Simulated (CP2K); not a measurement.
# NEXAFS of oxalic acid from linear-response TDDFT, part 2 of 2

Where do the core excitations of oxalic acid lie (C K edge), and which settings decide that?

CP2K 2026.2; core excitations of oxalic acid by linear-response TDDFT with core-valence separation.

So far. Step 4 (GW2X correction, C K edge): Against PBEh(45%) in aug-cc-pVDZ, the leading line moves by +6.79 eV, to 289.95 eV. Step 5 (Another functional, C K edge): Against PBEh(45%) in aug-cc-pVDZ, the leading line moves by +2.08 eV, to 285.24 eV; the strength of C2's goes from 0.0627 to 0.0674. The next line of C2 over the strength cut lies 5.66 eV higher, against 5.32.

## 6. GW2X on another functional, C K edge

Level of this step: core excitations by linear-response TDDFT with core-valence separation, all-electron GAPW, BHandHLYP, GW2X correction of the core level (CP2K).

Changed: functional from PBEh(45%) to BHandHLYP and GW2X switched on. The orbitals of the earlier run with this functional and basis are copied in, so most of the SCF is skipped.

Contents of run.inp:

```
&GLOBAL
  PROJECT mol
  RUN_TYPE ENERGY
  PRINT_LEVEL LOW
  PREFERRED_DIAG_LIBRARY SCALAPACK
&END GLOBAL
&FORCE_EVAL
  &DFT
    BASIS_SET_FILE_NAME EMSL_BASIS_SETS
    POTENTIAL_FILE_NAME POTENTIAL
    AUTO_BASIS RI_XAS MEDIUM
    CHARGE 0
    &MGRID
      CUTOFF 300
      REL_CUTOFF 50
      NGRIDS 5
    &END MGRID
    &QS
      METHOD GAPW
    &END QS
    &POISSON
      PERIODIC NONE
      PSOLVER WAVELET
    &END POISSON
    &SCF
      SCF_GUESS RESTART
      EPS_SCF 1.0E-07
      MAX_SCF 60
    &END SCF
    &XC
      &XC_FUNCTIONAL
        &HYB_GGA_XC_BHANDHLYP
        &END HYB_GGA_XC_BHANDHLYP
      &END XC_FUNCTIONAL
      &HF
        FRACTION 0.5
        &MEMORY
          MAX_MEMORY 6000
        &END MEMORY
      &END HF
    &END XC
    &XAS_TDP
      &DONOR_STATES
        DEFINE_EXCITED BY_INDEX
        ATOM_LIST 2
        STATE_TYPES 1s
        N_SEARCH 6
        LOCALIZE
      &END DONOR_STATES
      TAMM_DANCOFF T
      N_EXCITED 30
      GRID C 150 200
      &KERNEL
        RI_REGION 3
        &XC_FUNCTIONAL
          &HYB_GGA_XC_BHANDHLYP
          &END HYB_GGA_XC_BHANDHLYP
        &END XC_FUNCTIONAL
        &EXACT_EXCHANGE
          FRACTION 0.5
        &END EXACT_EXCHANGE
      &END KERNEL
      &GW2X
      &END GW2X
    &END XAS_TDP
    &LOCALIZE
    &END LOCALIZE
  &END DFT
  &SUBSYS
    &CELL
      ABC 12 12 12
      PERIODIC NONE
    &END CELL
    &TOPOLOGY
      &CENTER_COORDINATES
      &END CENTER_COORDINATES
    &END TOPOLOGY
    &COORD
      O    -0.998653    0.904988   -1.173000
      C    -0.735806    0.254486   -0.005577
      O    -1.536309    0.093567    0.895716
      C     0.735622   -0.254477    0.005892
      O     0.999031   -0.905123    1.173044
      O     1.535769   -0.093359   -0.895629
      H    -1.935770    1.186902   -1.108677
      H     1.936117   -1.186984    1.108232
    &END COORD
    &KIND O
      BASIS_SET aug-cc-pVDZ
      POTENTIAL ALL
    &END KIND
    &KIND C
      BASIS_SET aug-cc-pVDZ
      POTENTIAL ALL
    &END KIND
    &KIND H
      BASIS_SET aug-cc-pVDZ
      POTENTIAL ALL
    &END KIND
  &END SUBSYS
&END FORCE_EVAL
```

On the command line:

```sh
OMP_NUM_THREADS=4 cp2k.psmp -i run.inp -o run.out
```

Numbers of over 12 decimals in the logs are rounded to 6 here.

The program printed:

```text
 [... SCF ...]
 Total energy:                                              -378.187714
 [...]
  # Start of calculations for donor state of type 1s for atom   2 of kind C
    The following localized MO(s) have been associated with the donor state(s)
    based on the overlap with the components of a minimal STO basis:
                                             Spin   MO index     overlap(sum)
                                                1          5          0.99970
[...]
3                        0.005895
      Final GW2X shift for this donor MO (eV):   4.370160
    Calculations done:
    First singlet XAS excitation energy (eV):                289.605640
    Ionization potentials for XPS (GW2X):                    297.955776
  !===========================================================================!
  !     End of TDDFPT driven X-rays absorption spectroscopy calculations      !
  !===========================================================================!
 ENERGY| Total FORCE_EVAL ( QS ) energy [hartree]           -376.407053
```

Run time: 9.5 s. Hardware: 4 threads of Arm Neoverse V2, shared host; peak memory 1.6 GiB.

The closing ENERGY line (-376.407 Ha) differs from the SCF total energy (-378.188 Ha); it is printed after the GW2X step and isn't used here.

Against PBEh(45%) in aug-cc-pVDZ, the leading line moves by +6.45 eV, to 289.61 eV. The next line of C2 over the strength cut lies 5.66 eV higher, against 5.32.

```csv
atom,GW2X shift (eV),core ionisation energy (eV),leading line (eV),term value (eV)
C2,4.37,297.96,289.61,8.35
```

## 7. Another basis, C K edge

Changed: basis from aug-cc-pVDZ to 6-31G*.

Contents of run.inp:

```
&GLOBAL
  PROJECT mol
  RUN_TYPE ENERGY
  PRINT_LEVEL LOW
  PREFERRED_DIAG_LIBRARY SCALAPACK
&END GLOBAL
&FORCE_EVAL
  &DFT
    BASIS_SET_FILE_NAME EMSL_BASIS_SETS
    POTENTIAL_FILE_NAME POTENTIAL
    AUTO_BASIS RI_XAS MEDIUM
    CHARGE 0
    &MGRID
      CUTOFF 300
      REL_CUTOFF 50
      NGRIDS 5
    &END MGRID
    &QS
      METHOD GAPW
    &END QS
    &POISSON
      PERIODIC NONE
      PSOLVER WAVELET
    &END POISSON
    &SCF
      SCF_GUESS ATOMIC
      EPS_SCF 1.0E-07
      MAX_SCF 60
    &END SCF
    &XC
      &XC_FUNCTIONAL
        &HYB_GGA_XC_PBEH
          _BETA 0.45
        &END HYB_GGA_XC_PBEH
      &END XC_FUNCTIONAL
      &HF
        FRACTION 0.45
        &MEMORY
          MAX_MEMORY 6000
        &END MEMORY
      &END HF
    &END XC
    &XAS_TDP
      &DONOR_STATES
        DEFINE_EXCITED BY_INDEX
        ATOM_LIST 2
        STATE_TYPES 1s
        N_SEARCH 6
        LOCALIZE
      &END DONOR_STATES
      TAMM_DANCOFF T
      N_EXCITED 30
      GRID C 150 200
      &KERNEL
        RI_REGION 3
        &XC_FUNCTIONAL
          &HYB_GGA_XC_PBEH
            _BETA 0.45
          &END HYB_GGA_XC_PBEH
        &END XC_FUNCTIONAL
        &EXACT_EXCHANGE
          FRACTION 0.45
        &END EXACT_EXCHANGE
      &END KERNEL
    &END XAS_TDP
    &LOCALIZE
    &END LOCALIZE
  &END DFT
  &SUBSYS
    &CELL
      ABC 12 12 12
      PERIODIC NONE
    &END CELL
    &TOPOLOGY
      &CENTER_COORDINATES
      &END CENTER_COORDINATES
    &END TOPOLOGY
    &COORD
      O    -0.998653    0.904988   -1.173000
      C    -0.735806    0.254486   -0.005577
      O    -1.536309    0.093567    0.895716
      C     0.735622   -0.254477    0.005892
      O     0.999031   -0.905123    1.173044
      O     1.535769   -0.093359   -0.895629
      H    -1.935770    1.186902   -1.108677
      H     1.936117   -1.186984    1.108232
    &END COORD
    &KIND O
      BASIS_SET 6-31G*
      POTENTIAL ALL
    &END KIND
    &KIND C
      BASIS_SET 6-31G*
      POTENTIAL ALL
    &END KIND
    &KIND H
      BASIS_SET 6-31G*
      POTENTIAL ALL
    &END KIND
  &END SUBSYS
&END FORCE_EVAL
```

The program printed:

```text
 [... SCF ...]
 Total energy:                                              -377.906640
 [...]
  # Start of calculations for donor state of type 1s for atom   2 of kind C
    The following localized MO(s) have been associated with the donor state(s)
    based on the overlap with the components of a minimal STO basis:
                                             Spin   MO index     overlap(sum)
                                                1          5          1.00037
    The next best overlap for spin 1 is 0.00000 for MO with index    1
    Mulliken population analysis retricted to the associated MO(s) yields:
                                                  Spin  MO index     charge
                                                     1         5      1.001
    Calculations done:
    First singlet XAS excitation energy (eV):                283.268032
  !===========================================================================!
  !     End of TDDFPT driven X-rays absorption spectroscopy calculations      !
  !===========================================================================!
 ENERGY| Total FORCE_EVAL ( QS ) energy [hartree]           -377.906640
```

Wall time 19 s (4 threads); peak memory 1.3 GiB; 40 s of CPU time.

Against PBEh(45%) in aug-cc-pVDZ, the leading line moves by +0.11 eV, to 283.27 eV. The next line of C2 over the strength cut lies 5.38 eV higher, against 5.32.

```csv
atom,energy (eV),states,"strength, one atom"
"C2 (bonded to C and 2 O), 2 alike",283.27,1,0.0628
,288.65,1,0.0218
,289.76,1,0.0113
,291.00,1,0.0296
```

## 8. A changed run, C K edge

In this try the input is made faulty on purpose, to show what that does.

Contents of run.inp:

```
&GLOBAL
  PROJECT mol
  RUN_TYPE ENERGY
  PRINT_LEVEL LOW
  PREFERRED_DIAG_LIBRARY SCALAPACK
&END GLOBAL
&FORCE_EVAL
  &DFT
    BASIS_SET_FILE_NAME EMSL_BASIS_SETS
    POTENTIAL_FILE_NAME POTENTIAL
    AUTO_BASIS RI_XAS MEDIUM
    CHARGE 0
    &MGRID
      CUTOFF 300
      REL_CUTOFF 50
      NGRIDS 5
    &END MGRID
    &QS
      METHOD GAPW
    &END QS
    &POISSON
      PERIODIC NONE
      PSOLVER WAVELET
    &END POISSON
    &SCF
      SCF_GUESS RESTART
      EPS_SCF 1.0E-07
      MAX_SCF 60
    &END SCF
    &XC
      &XC_FUNCTIONAL
        &HYB_GGA_XC_PBEH
          _BETA 0.45
        &END HYB_GGA_XC_PBEH
      &END XC_FUNCTIONAL
      &HF
        FRACTION 0.45
        &MEMORY
          MAX_MEMORY 6000
        &END MEMORY
      &END HF
    &END XC
    &XAS_TDP
      &DONOR_STATES
        DEFINE_EXCITED BY_INDEX
        ATOM_LIST 2
        STATE_TYPES 1s
        N_SEARCH 6
        LOCALIZE
      &END DONOR_STATES
      TAMM_DANCOFF T
      N_EXCITED 30
      GRID C 10 15
      &KERNEL
        RI_REGION 3
        &XC_FUNCTIONAL
          &HYB_GGA_XC_PBEH
            _BETA 0.45
          &END HYB_GGA_XC_PBEH
        &END XC_FUNCTIONAL
        &EXACT_EXCHANGE
          FRACTION 0.45
        &END EXACT_EXCHANGE
      &END KERNEL
    &END XAS_TDP
    &LOCALIZE
    &END LOCALIZE
  &END DFT
  &SUBSYS
    &CELL
      ABC 12 12 12
      PERIODIC NONE
    &END CELL
    &TOPOLOGY
      &CENTER_COORDINATES
      &END CENTER_COORDINATES
    &END TOPOLOGY
    &COORD
      O    -0.998653    0.904988   -1.173000
      C    -0.735806    0.254486   -0.005577
      O    -1.536309    0.093567    0.895716
      C     0.735622   -0.254477    0.005892
      O     0.999031   -0.905123    1.173044
      O     1.535769   -0.093359   -0.895629
      H    -1.935770    1.186902   -1.108677
      H     1.936117   -1.186984    1.108232
    &END COORD
    &KIND O
      BASIS_SET aug-cc-pVDZ
      POTENTIAL ALL
    &END KIND
    &KIND C
      BASIS_SET aug-cc-pVDZ
      POTENTIAL ALL
    &END KIND
    &KIND H
      BASIS_SET aug-cc-pVDZ
      POTENTIAL ALL
    &END KIND
  &END SUBSYS
&END FORCE_EVAL
```

The program printed:

```text
 [... SCF ...]
 Total energy:                                              -377.983470
 [...]
  # Start of calculations for donor state of type 1s for atom   2 of kind C
    The following localized MO(s) have been associated with the donor state(s)
    based on the overlap with the components of a minimal STO basis:
                                             Spin   MO index     overlap(sum)
                                                1          5          0.99990
    The next best overlap for spin 1 is 0.00000 for MO with index    1
    Mulliken population analysis retricted to the associated MO(s) yields:
                                                  Spin  MO index     charge
                                                     1         5      1.001
    Calculations done:
    First singlet XAS excitation energy (eV):                283.171755
  !===========================================================================!
  !     End of TDDFPT driven X-rays absorption spectroscopy calculations      !
  !===========================================================================!
 ENERGY| Total FORCE_EVAL ( QS ) energy [hartree]           -377.983470
```

Run time: 6.7 s. Hardware: 4 threads; peak memory 1.5 GiB; 16 s of CPU time.

The input has a fault: the atomic grid of the kernel is far too coarse. Against PBEh(45%) in aug-cc-pVDZ, the leading line moves by +0.01 eV, to 283.17 eV.

```csv
atom,energy (eV),states,"strength, one atom"
"C2 (bonded to C and 2 O), 2 alike",283.17,1,0.0625
,288.48,1,0.0225
,288.69,1,0.0030
,289.23,1,0.0098
```

## 9. The C K edge level by level

```csv
level,exact exchange (%),C2 (eV)
PBEh(45%),45,283.16
BHandHLYP,50,285.24
PBEh(45%) + GW2X,45,289.95
BHandHLYP + GW2X,50,289.61
```

Leading lines.

## 10. Results

```
C 1s ionisation energy, PBEh(45%) + GW2X  : C2 297.75 eV
C K edge, leading lines, PBEh(45%) + GW2X : C2 289.95 eV
```

**Reading.** With GW2X the ionisation energy of C2 follows the functional less (297.75 and 297.96 eV) than the term value does (7.80 and 8.35 eV). At the C K edge the leading line of C2 moves from 283.2 eV (PBEh(45%)) to 285.2 eV (BHandHLYP); with GW2X it lies at 289.9 eV (PBEh(45%)) and 289.6 eV (BHandHLYP). Lines are vertical, at one geometry, with no vibrational structure. GW2X ionisation energies and lines can be off by 1 to 2 eV either way, and a good line position may hide errors that cancel. These values hold no scalar relativity, about 0.1 eV for C 1s. Rydberg lines, and the discretised continuum above threshold, depend on the basis and the box.

[Banner, clock and machine lines of the logs are left out without a mark of their own.]

[Logs are printed without paths, hosts, clocks, repeated set-up lines and the standing remarks that a program may print on its own settings, such as how far it seeks lower states.]

[Hosts, paths, dates, database ids (printed as entryN), source tags and the programs' standing remarks are cut or masked in the printed files.]
